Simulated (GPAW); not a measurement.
# Work function of 1T-TaSTe monolayer at several levels

Wanted: work functions and dipole of 1T-TaSTe monolayer, with the cost of each level.

Main program and level: GPAW 26.7.0; GPAW, PAW setups; layer in a repeated cell with vacuum, relaxation of atoms and in-plane cell, in the first sound run; inputs show where later runs differ.

Report form: the programs' logs are mostly left out.

### Step 1. Set-up

The cell holds 3 atoms: 1 Te, 1 Ta and 1 S. Cell: a = 3.763 Å, b = 3.763 Å, c = 21.395 Å, α = 90.0°, β = 90.0°, γ = 120.0°. Vacuum lies along c.

### Step 2. Relaxation

The atoms are relaxed first, since the surface dipole, and with it the work function, follows the positions of the outer layers.

run.py reads:

```python
import json
import numpy as np
from ase import Atoms
from ase.filters import FrechetCellFilter
from ase.optimize import BFGS
from gpaw import GPAW, PW

slab = Atoms(
    ['Te', 'Ta', 'S'],
    positions=[
        [1.88132, 1.08618, 9.00000],
        [0.00000, 0.00000, 10.96615],
        [-0.00000, 2.17236, 12.39472]],
    cell=[[3.76264, 0.0, 0.0], [-1.88132, 3.25855, 0.0], [0.0, 0.0, 21.3947]],
    pbc=[True, True, True])

slab.calc = GPAW(mode=PW(600), xc='PBE', kpts={'size': (9, 9, 1), 'gamma': True},
                 occupations={'name': 'fermi-dirac', 'width': 0.05}, nbands='160%',
                 convergence={'density': 1e-05}, maxiter=200,
                 symmetry={'tolerance': 1e-3}, txt='slab.txt')
result = {}
# The in-plane cell is free; stress needs a cell that repeats along all three vectors
path = []
opt = BFGS(FrechetCellFilter(slab, mask=[1, 1, 0, 0, 0, 1]), maxstep=0.2)
opt.attach(lambda: path.append((slab.get_potential_energy(), slab.positions.tolist(), slab.get_forces().tolist())))
result['relaxed'] = bool(opt.run(fmax=0.02, steps=45))
result['path'] = path
result['cell'] = slab.cell.tolist()
print('in-plane lattice', slab.cell.cellpar().round(4)[[0, 1, 5]])
energy = slab.get_potential_energy()
fermi = slab.calc.get_fermi_level()
v = slab.calc.get_electrostatic_potential().mean((0, 1)) - fermi
n = slab.calc.get_pseudo_density().mean((0, 1))
L = slab.cell[2, 2]
z = np.arange(len(v)) * L / len(v)
low, high = slab.positions[:, 2].min(), slab.positions[:, 2].max()
below, above = np.interp([low - 6.8, high + 6.8], z, v)
slopes = [np.interp(x, z, np.gradient(v, z)) for x in (low - 6.8, high + 6.8)]
eps = np.array([[slab.calc.get_eigenvalues(k, s) for k in range(len(slab.calc.get_ibz_k_points()))]
                for s in range(slab.calc.get_number_of_spins())]) - fermi
top, bottom = eps[eps < 0].max(), eps[eps > 0].min()
dipole = slab.get_dipole_moment()[2]
print(f'energy {energy:.4f} eV, Fermi level {fermi:.4f} eV, dipole {dipole:.5f} e A')
print(f'potential 6.8 A off the faces, from the Fermi level: lower {below:.4f} eV, upper {above:.4f} eV')
print(f'slope of the potential there: lower {slopes[0]:.5f}, upper {slopes[1]:.5f} eV/A')
print(f'nearest levels on the mesh: {top:.4f} and {bottom:.4f} eV')
print('magnetic moment', round(slab.get_magnetic_moment(), 3))
result.update(energy=energy, fermi=fermi, dipole=dipole, below=below, above=above, slopes=slopes, edges=[top, bottom],
              z=z.tolist(), v=v.tolist(), n=n.tolist(), positions=slab.positions.tolist(),
              forces=slab.get_forces(apply_constraint=False).tolist(), moments=slab.get_magnetic_moments().tolist())
json.dump(result, open('result.json', 'w'))
```

The run is started by

```bash
OMP_NUM_THREADS=1 OPENBLAS_NUM_THREADS=1 python run.py
```

Elapsed: 5.4 min, on 1 thread of Arm Neoverse V2, shared host; peak memory 0.35 GiB.

This step gave:

```
dipole along the normal                    : -0.06729 e·Å
levels nearest the Fermi level on the mesh : -0.02239, 0.1180 eV from the Fermi level
```

Electrostatic potential energy of an electron (without an applied field's), less the Fermi level, planar mean against z:

```
z (Å)  electrostatic potential energy of an electron (without an applied field's), less the Fermi level, planar mean (eV)
    0                                                                                                                4.61
    1                                                                                                                4.55
    2                                                                                                                4.50
    3                                                                                                                4.45
    4                                                                                                                4.40
    5                                                                                                                4.34
    6                                                                                                                4.28
    7                                                                                                                4.02
    8                                                                                                               0.539
    9                                                                                                               -21.0
   10                                                                                                               -4.09
   11                                                                                                               -18.7
   12                                                                                                               -9.73
   13                                                                                                              -0.592
   14                                                                                                                4.76
   15                                                                                                                4.93
   16                                                                                                                4.89
   17                                                                                                                4.84
   18                                                                                                                4.78
   19                                                                                                                4.73
   20                                                                                                                4.68
   21                                                                                                                4.63
```

The pseudo valence density, planar mean by z:

```
z (Å)  pseudo valence density, planar mean (e/Å³)
    5                                      3.3e-5
    6                                      5.6e-4
    7                                     0.00974
    8                                       0.144
    9                                       0.122
   10                                       0.327
   11                                        1.07
   12                                       0.457
   13                                       0.245
   14                                      0.0138
   15                                      5.6e-4
   16                                      2.4e-5
```

The relaxation lowered the energy of the cell by 0.407 eV (energies extrapolated to zero smearing; the optimiser's log prints free energies). The largest force left on a free atom is 2.3e-4 eV/Å.

### Step 3. Plane waves, PBE

The work function is the vacuum plateau of the electrostatic potential less the Fermi level; a dipole layer lets the two faces have plateaus of their own.

This step: GPAW, PAW setups; slab in vacuum (GPAW 26.7.0).

The cell differs from the one that the last finished run ended in (c 21.395 → 21.350 Å).

Edit run.py of step 2 so:

```diff
@@ -3,4 +3,2 @@
 from ase import Atoms
-from ase.filters import FrechetCellFilter
-from ase.optimize import BFGS
 from gpaw import GPAW, PW
@@ -10,21 +8,14 @@
     positions=[
-        [1.88132, 1.08618, 9.00000],
-        [0.00000, 0.00000, 10.96615],
-        [-0.00000, 2.17236, 12.39472]],
-    cell=[[3.76264, 0.0, 0.0], [-1.88132, 3.25855, 0.0], [0.0, 0.0, 21.3947]],
-    pbc=[True, True, True])
+        [1.76585, 1.01952, 9.00000],
+        [-0.00000, -0.00000, 10.94089],
+        [-0.00000, 2.03903, 12.35028]],
+    cell=[[3.53171, -0.0, 0.0], [-1.76585, 3.05856, 0.0], [0.0, 0.0, 21.3503]],
+    pbc=[True, True, False])
 
-slab.calc = GPAW(mode=PW(600), xc='PBE', kpts={'size': (9, 9, 1), 'gamma': True},
+slab.calc = GPAW(mode=PW(400), xc='PBE', kpts={'size': (9, 9, 1), 'gamma': True},
                  occupations={'name': 'fermi-dirac', 'width': 0.05}, nbands='160%',
                  convergence={'density': 1e-05}, maxiter=200,
+                 poissonsolver={'dipolelayer': 'xy'},
                  symmetry={'tolerance': 1e-3}, txt='slab.txt')
 result = {}
-# The in-plane cell is free; stress needs a cell that repeats along all three vectors
-path = []
-opt = BFGS(FrechetCellFilter(slab, mask=[1, 1, 0, 0, 0, 1]), maxstep=0.2)
-opt.attach(lambda: path.append((slab.get_potential_energy(), slab.positions.tolist(), slab.get_forces().tolist())))
-result['relaxed'] = bool(opt.run(fmax=0.02, steps=45))
-result['path'] = path
-result['cell'] = slab.cell.tolist()
-print('in-plane lattice', slab.cell.cellpar().round(4)[[0, 1, 5]])
 energy = slab.get_potential_energy()
```

Wall time 27 s (1 thread); peak memory 0.2 GiB.

Numbers from this step:

| Quantity | Value |
| --- | --- |
| dipole along the normal | -0.04988 e·Å |
| levels nearest the Fermi level on the mesh | -0.02252, 0.1180 eV from the Fermi level |
| upper work function | 5.031 eV |
| lower work function | 4.201 eV |

Table of electrostatic potential energy of an electron (without an applied field's), less the Fermi level, planar mean by z:

```
z (Å)  electrostatic potential energy of an electron (without an applied field's), less the Fermi level, planar mean (eV)
    0                                                                                                                4.62
    1                                                                                                                4.20
    2                                                                                                                4.20
    3                                                                                                                4.20
    4                                                                                                                4.20
    5                                                                                                                4.20
    6                                                                                                                4.19
    7                                                                                                                3.96
    8                                                                                                               0.304
    9                                                                                                               -20.9
   10                                                                                                               -4.18
   11                                                                                                               -18.7
   12                                                                                                               -10.2
   13                                                                                                              -0.234
   14                                                                                                                4.82
   15                                                                                                                5.02
   16                                                                                                                5.03
   17                                                                                                                5.03
   18                                                                                                                5.03
   19                                                                                                                5.03
   20                                                                                                                5.03
   21                                                                                                                4.98
```

The pseudo valence density, planar mean by z:

z (Å), pseudo valence density, planar mean (e/Å³) and a bar:
```
        5       0.00 
        6       0.00 
        7       0.01 
        8       0.15 ####
        9       0.12 ###
       10       0.33 #########
       11       1.04 ##############################
       12       0.45 #############
       13       0.23 #######
       14       0.01 
       15       0.00 
       16       0.00
```

The potential is flat to 6.0e-5 eV/Å where it is read, so the vacuum is wide enough.

### Step 4. Self-consistent run: xc = "RPBE"

The same geometry under RPBE, to see how far the functional moves the levels against the vacuum.

Edit run.py of step 3 so:

```diff
@@ -14,3 +14,3 @@
 
-slab.calc = GPAW(mode=PW(400), xc='PBE', kpts={'size': (9, 9, 1), 'gamma': True},
+slab.calc = GPAW(mode=PW(400), xc='RPBE', kpts={'size': (9, 9, 1), 'gamma': True},
                  occupations={'name': 'fermi-dirac', 'width': 0.05}, nbands='160%',
```

Wall time 28 s (1 thread); peak memory 0.2 GiB.

Numbers from this step:

```yaml
dipole_along_the_normal: -0.05142 e·Å
levels_nearest_the_fermi_level_on_the_mesh: -0.02144, 0.1187 eV from the Fermi level
upper_work_function: 4.940 eV
lower_work_function: 4.084 eV
```

Electrostatic potential energy of an electron (without an applied field's), less the Fermi level, planar mean against z:

```
z (Å)  electrostatic potential energy of an electron (without an applied field's), less the Fermi level, planar mean (eV)
  0.0                                                                                                                4.51
  0.5                                                                                                                4.08
  1.0                                                                                                                4.08
  1.5                                                                                                                4.08
  2.0                                                                                                                4.08
  2.5                                                                                                                4.08
  3.0                                                                                                                4.08
  3.5                                                                                                                4.08
  4.0                                                                                                                4.08
  4.5                                                                                                                4.08
  5.0                                                                                                                4.08
  5.5                                                                                                                4.08
  6.0                                                                                                                4.07
  6.5                                                                                                                4.02
  7.0                                                                                                                3.84
  7.5                                                                                                                3.11
  8.0                                                                                                               0.193
  8.5                                                                                                               -9.66
  9.0                                                                                                               -21.0
  9.5                                                                                                               -10.4
 10.0                                                                                                               -4.28
 10.5                                                                                                               -11.7
 11.0                                                                                                               -18.8
 11.5                                                                                                               -9.98
 12.0                                                                                                               -10.3
 12.5                                                                                                               -13.1
 13.0                                                                                                              -0.321
 13.5                                                                                                                3.84
 14.0                                                                                                                4.72
 14.5                                                                                                                4.89
 15.0                                                                                                                4.93
 15.5                                                                                                                4.94
 16.0                                                                                                                4.94
 16.5                                                                                                                4.94
 17.0                                                                                                                4.94
 17.5                                                                                                                4.94
 18.0                                                                                                                4.94
 18.5                                                                                                                4.94
 19.0                                                                                                                4.94
 19.5                                                                                                                4.94
 20.0                                                                                                                4.94
 20.5                                                                                                                4.94
 21.0                                                                                                                4.89
```

Pseudo valence density, planar mean against z:

```
z (Å)  pseudo valence density, planar mean (e/Å³)
  5.0                                      4.3e-5
  5.5                                      1.7e-4
  6.0                                      6.5e-4
  6.5                                     0.00264
  7.0                                      0.0105
  7.5                                      0.0430
  8.0                                       0.153
  8.5                                       0.291
  9.0                                       0.119
  9.5                                       0.344
 10.0                                       0.326
 10.5                                       0.592
 11.0                                        1.04
 11.5                                       0.561
 12.0                                       0.451
 12.5                                       0.351
 13.0                                       0.234
 13.5                                      0.0634
 14.0                                      0.0130
 14.5                                     0.00253
 15.0                                      5.4e-4
 15.5                                      1.1e-4
 16.0                                      2.4e-5
```

Force by atom:

```
atom  x (eV/Å)  y (eV/Å)  z (eV/Å)   size
 Te1     0.000     0.000    -0.191  0.191
 Ta2     0.000     0.000    -0.040  0.040
  S3     0.000     0.000     0.230  0.230
```

The upper face's work function is 4.940 eV, against 5.031 eV in the first plane-wave PBE run at this geometry.

(Continued in part 2 of 3.)

[Logs are printed without paths, hosts, clocks, repeated set-up lines and the standing remarks that a program may print on its own settings, such as how far it seeks lower states.]

[Hosts, paths, dates, database ids (printed as entryN), source tags and the programs' standing remarks are cut or masked in the printed files.]
